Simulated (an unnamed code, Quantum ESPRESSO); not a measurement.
# Os(0001), 4 layers, one monolayer of F on fcc sites against a metal electrode, part 5 of 6

How does the Fermi level of Os(0001), 4 layers, one monolayer of F on fcc sites move as charge is added against a counter-electrode?

Quantum ESPRESSO 7.5; plane-wave DFT, PBE, GBRV ultrasoft pseudopotentials; geometry by the unnamed code with PAW datasets.

So far. Step 8 (Ground state: charge 0.039 e): The electrode's potential over the Fermi level goes from 10.523 to 13.505 eV, the far face's from 5.359 to 5.360 eV. Step 8 (Ground state: charge 0.039 e): Gauss's law asks for a slope of 180.95 q/A = 1.085 eV/Å in the gap; the run gives 1.085.

### 12. Ground state: between two electrodes with a field of -0.004 Ry/bohr

bc2 puts electrodes at both ends of the cell; esm_efield times the cell length sets the bias between them, and the slab stays neutral.

Contents of bc2.in:

```
&control
  prefix = 'bc2'
  outdir = './out'
  pseudo_dir = './pseudo'
  calculation = 'scf'
  tprnfor = .true.
/
&system
  ibrav = 0
  nat = 5
  ntyp = 2
  ecutwfc = 40
  ecutrho = 200
  occupations = 'smearing'
  smearing = 'mv'
  degauss = 0.02
  assume_isolated = 'esm'
  esm_bc = 'bc2'
  esm_efield = -0.004
/
&electrons
  conv_thr = 1e-07
  mixing_beta = 0.4
  electron_maxstep = 120
  mixing_mode = 'local-TF'
/
ATOMIC_SPECIES
  Os  190.2300  os_pbe_v1.2.uspp.F.UPF
  F   18.9984  f_pbe_v1.4.uspp.F.UPF
CELL_PARAMETERS angstrom
  2.74000000001769 0.00000000000000 0.00000000000000
  1.37000000000884 2.37290960638468 0.00000000000000
  0.00000000000000 0.00000000000000 24.48969000000000
ATOMIC_POSITIONS crystal
  Os  0.666666666667 0.666666666667 -0.165534428197
  Os  -0.000000000000 -0.000000000000 -0.077202154497
  Os  0.666666666667 0.666666666667 0.012677340455
  Os  -0.000000000000 -0.000000000000 0.097463628998
  F   0.333333333333 0.333333333333 0.165534428197
K_POINTS automatic
  12 12 1 0 0 0
```

The run is started by

```console
OMP_NUM_THREADS=1 mpirun -n 4 pw.x -nk 4 -in bc2.in > bc2.out
```

Output:

```text
[banner, memory and clock lines left out]
Program PWSCF v.7.5 starts
[citation notice left out]

[...]
Message from routine setup:
[...]
bravais-lattice index     =            0
     lattice parameter (alat)  =       5.1778  a.u.
     unit-cell volume          =    1074.5129 (a.u.)^3
     number of atoms/cell      =            5
     number of atomic types    =            2
     number of electrons       =        71.00
     number of Kohn-Sham states=           43
     kinetic-energy cutoff     =      40.0000  Ry
     charge density cutoff     =     200.0000  Ry
     scf convergence threshold =      1.0E-07
     mixing beta               =       0.4000
     number of iterations used =            8  local-TF  mixing
     Exchange-correlation=  SLA  PW   PBX  PBC
                           (   1   4   3   4   0   0   0)

     Effective Screening Medium Method
     Boundary Conditions: Metal-Slab-Metal
     total charge in unit cell        =   0.0000
     field strength                   =  -0.0040 Ry/a.u.
     grid points for fit at edges     =        4

[...]
PseudoPot. # 1 for Os read from file:
     ./pseudo/os_pbe_v1.2.uspp.F.UPF
     Pseudo is Ultrasoft + core correction, Zval = 16.0
     Generated by new atomic code, or converted to UPF format
     Using radial grid of  983 points,  8 beta functions with:
                l(1) =   0
                l(2) =   0
                l(3) =   1
                l(4) =   1
                l(5) =   2
                l(6) =   2
                l(7) =   3
                l(8) =   3
     Q(r) pseudized with  8 coefficients,  rinner =    1.150   1.150   1.150
                                                       1.150   1.150   1.150
                                                       1.150

     PseudoPot. # 2 for F  read from file:
     ./pseudo/f_pbe_v1.4.uspp.F.UPF
     Pseudo is Ultrasoft, Zval =  7.0
     Generated by new atomic code, or converted to UPF format
     Using radial grid of  799 points,  4 beta functions with:
                l(1) =   0
                l(2) =   0
                l(3) =   1
                l(4) =   1
     Q(r) pseudized with  8 coefficients,  rinner =    0.950   0.950   0.950

     atomic species   valence    mass     pseudopotential
     Os               16.00   190.23000     Os( 1.00)
     F                 7.00    18.99840     F ( 1.00)

      6 Sym. Ops. (no inversion) found

[...]
number of k points=    19  Marzari-Vanderbilt smearing, width (Ry)=  0.0200
[...]
Dense  grid:    51371 G-vectors     FFT dimensions: (  24,  24, 216)

     Smooth grid:    36919 G-vectors     FFT dimensions: (  24,  24, 192)

     Initial potential from superposition of free atoms

     starting charge      68.9999, renormalised to      71.0000

     negative rho (up, down):  5.060E-01 0.000E+00
     Starting wfcs are   56 randomized atomic wfcs

     Self-consistent Calculation

     iteration #  1     ecut=    40.00 Ry     beta= 0.40
     Davidson diagonalization with overlap
     ethr =  1.00E-02,  avg # of iterations =  4.5

     negative rho (up, down):  4.897E-01 0.000E+00

     total energy              =    -840.22083211 Ry
     estimated scf accuracy    <     309.75195994 Ry

     iteration #  2     ecut=    40.00 Ry     beta= 0.40
[...]
negative rho (up, down):  5.027E-01 0.000E+00

[...]
total energy              =    -842.19989091 Ry
     estimated scf accuracy    <      40.20607191 Ry

     iteration #  3     ecut=    40.00 Ry     beta= 0.40
[...]
negative rho (up, down):  5.128E-01 0.000E+00

[...]
total energy              =    -842.42345376 Ry
     estimated scf accuracy    <       4.92294548 Ry

     iteration #  4     ecut=    40.00 Ry     beta= 0.40
[...]
negative rho (up, down):  5.287E-01 0.000E+00

[...]
total energy              =    -842.21499594 Ry
     estimated scf accuracy    <       2.39264515 Ry

     iteration #  5     ecut=    40.00 Ry     beta= 0.40
[...]
negative rho (up, down):  5.250E-01 0.000E+00

[...]
total energy              =    -842.58705661 Ry
     estimated scf accuracy    <       0.76052300 Ry

     iteration #  6     ecut=    40.00 Ry     beta= 0.40
[...]
c_bands:  3 eigenvalues not converged
[...]
negative rho (up, down):  5.308E-01 0.000E+00

[...]
total energy              =    -843.19497303 Ry
     estimated scf accuracy    <       7.16924189 Ry

[...]
iteration # 40     ecut=    40.00 Ry     beta= 0.40
[...]
negative rho (up, down):  4.984E-01 0.000E+00

[...]
total energy              =    -842.75706338 Ry
     estimated scf accuracy    <       0.00000085 Ry

     iteration # 41     ecut=    40.00 Ry     beta= 0.40
[...]
negative rho (up, down):  4.984E-01 0.000E+00

[...]
total energy              =    -842.75706224 Ry
     estimated scf accuracy    <       0.00000129 Ry

     iteration # 42     ecut=    40.00 Ry     beta= 0.40
[...]
negative rho (up, down):  4.984E-01 0.000E+00

[...]
total energy              =    -842.75705837 Ry
     estimated scf accuracy    <       0.00000083 Ry

     iteration # 43     ecut=    40.00 Ry     beta= 0.40
[...]
negative rho (up, down):  4.984E-01 0.000E+00

[...]
End of self-consistent calculation

          k = 0.0000 0.0000 0.0000 (  4569 PWs)   bands (ev):

   -94.6455 -94.5732 -94.5320 -94.0883 -54.4894 -54.1061 -53.6614 -53.6406
   -53.6406 -53.5476 -53.5476 -53.4939 -53.4939 -53.3429 -53.0287 -53.0287
   -31.2658 -18.1556 -16.7318 -15.7935 -15.2106 -12.2596 -11.8542 -11.8542
   -11.0879 -11.0879 -10.8598 -10.8495 -10.7790 -10.7790 -10.0752 -10.0283
   -10.0283  -9.8798  -9.8798  -8.7018  -8.7018  -7.8597  -7.4944  -7.4944
    -6.3553  -6.3545  -6.0823

          k = 0.0000 0.0962 0.0000 (  4567 PWs)   bands (ev):

   -94.6406 -94.5697 -94.5293 -94.0847 -54.4721 -54.1039 -53.7172 -53.6648
   -53.6563 -53.5651 -53.5597 -53.5441 -53.5022 -53.3415 -53.0752 -53.0399
   -31.2323 -17.8870 -16.4789 -15.5390 -14.9427 -12.5083 -11.9144 -11.8062
   -11.3623 -11.2398 -11.0192 -10.8804 -10.7697 -10.6007 -10.3163 -10.0279
    -9.9271  -9.7934  -9.7242  -8.8843  -8.7353  -8.3419  -7.5477  -7.4630
    -6.3554  -6.2255  -5.9941

[...]
the Fermi energy is    -7.7266 ev

!    total energy              =    -842.75705766 Ry
     estimated scf accuracy    <       0.00000009 Ry
     smearing contrib. (-TS)   =      -0.00114135 Ry
     internal energy E=F+TS    =    -842.75591631 Ry

     The total energy is F=E-TS. E is the sum of the following terms:
     one-electron contribution =  -46917.33833717 Ry
     hartree contribution      =   23426.63388553 Ry
     xc contribution           =    -158.98535912 Ry
     ewald contribution        =   22806.93389446 Ry

     convergence has been achieved in  43 iterations

     negative rho (up, down):  4.984E-01 0.000E+00

     Forces acting on atoms (cartesian axes, Ry/au):

     atom    1 type  1   force =     0.00000000    0.00000000    0.02007198
     atom    2 type  1   force =     0.00000000    0.00000000   -0.01933126
     atom    3 type  1   force =     0.00000000    0.00000000   -0.00012664
     atom    4 type  1   force =     0.00000000    0.00000000   -0.00146847
     atom    5 type  2   force =    -0.00000000   -0.00000000    0.00007614

     Total force =     0.027906     Total SCF correction =     0.003092
     SCF correction compared to forces is large: reduce conv_thr to get better values

[...]
```

Numbers from this step:

- Fermi energy: -7.727 eV
- slope of the potential below: 0.02350 eV/Å
- vacuum line at the lower end of the cell, over the Fermi level: 5.208 eV
- slope of the potential above: 0.02364 eV/Å
- vacuum line at the upper end of the cell, over the Fermi level: 7.727 eV

The potential energy, planar mean oscillates, so the rows of the table below give means over windows of 1.13 Å about each position, cut where the curve ends. Its maxima inside the range that stand out by 2 % of the span (Å: eV): -4.1: -10.6, -3.0: -2.79, -1.9: -11.2, -0.8: -2.69, 0.3: -11.3, 1.4: -3.90, 2.4: -11.1, 3.5: -1.75. Its minima: -4.4: -13.6, -3.6: -14.0, -2.3: -14.4, -1.5: -14.5, -0.1: -14.5, 0.7: -14.5, 1.9: -14.4, 2.8: -14.8, 4.0: -6.08.

Electrostatic potential energy of an electron; zero at the Fermi level. Potential energy, planar mean against z; means over each step:

z (Å), potential energy, planar mean (eV) and a bar from the least value:
```
   -11.68        5.2 ##########################
   -10.55        5.2 ##########################
    -9.42        5.3 ##########################
    -8.29        5.3 ##########################
    -7.16        5.3 ##########################
    -6.03        4.7 #########################
    -4.90       -5.0 ##########
    -3.77      -11.2 
    -2.64       -8.3 #####
    -1.51      -11.0 
    -0.38       -8.7 ####
     0.75      -10.7 #
     1.88      -10.3 #
     3.01       -9.1 ###
     4.14       -2.0 ###############
     5.27        7.2 #############################
     6.40        7.6 ##############################
     7.53        7.6 ##############################
     8.66        7.6 ##############################
     9.79        7.7 ##############################
    10.92        7.7 ##############################
    12.05        7.7 ##############################
```

The set field of -0.103 V/Å over 24.5 Å is a bias of 2.52 V; the two ends of the cell differ by 2.52 eV. The slope in the vacuum is 0.024 eV/Å in size, less than the set field, because the sheet's own dipole step takes up part of the bias.

(Part 5 of 6 ends here.)

[Logs are printed without paths, hosts, clocks, repeated set-up lines and the standing remarks that a program may print on its own settings, such as how far it seeks lower states.]

[Hosts, paths, dates, database ids (printed as entryN), source tags and the programs' standing remarks are cut or masked in the printed files.]

[Maps of the electrostatic potential energy from the unnamed code leave out the sawtooth potential of an applied field or a dipole correction, so their vacuum need not be flat; planar profiles and work functions include it.]
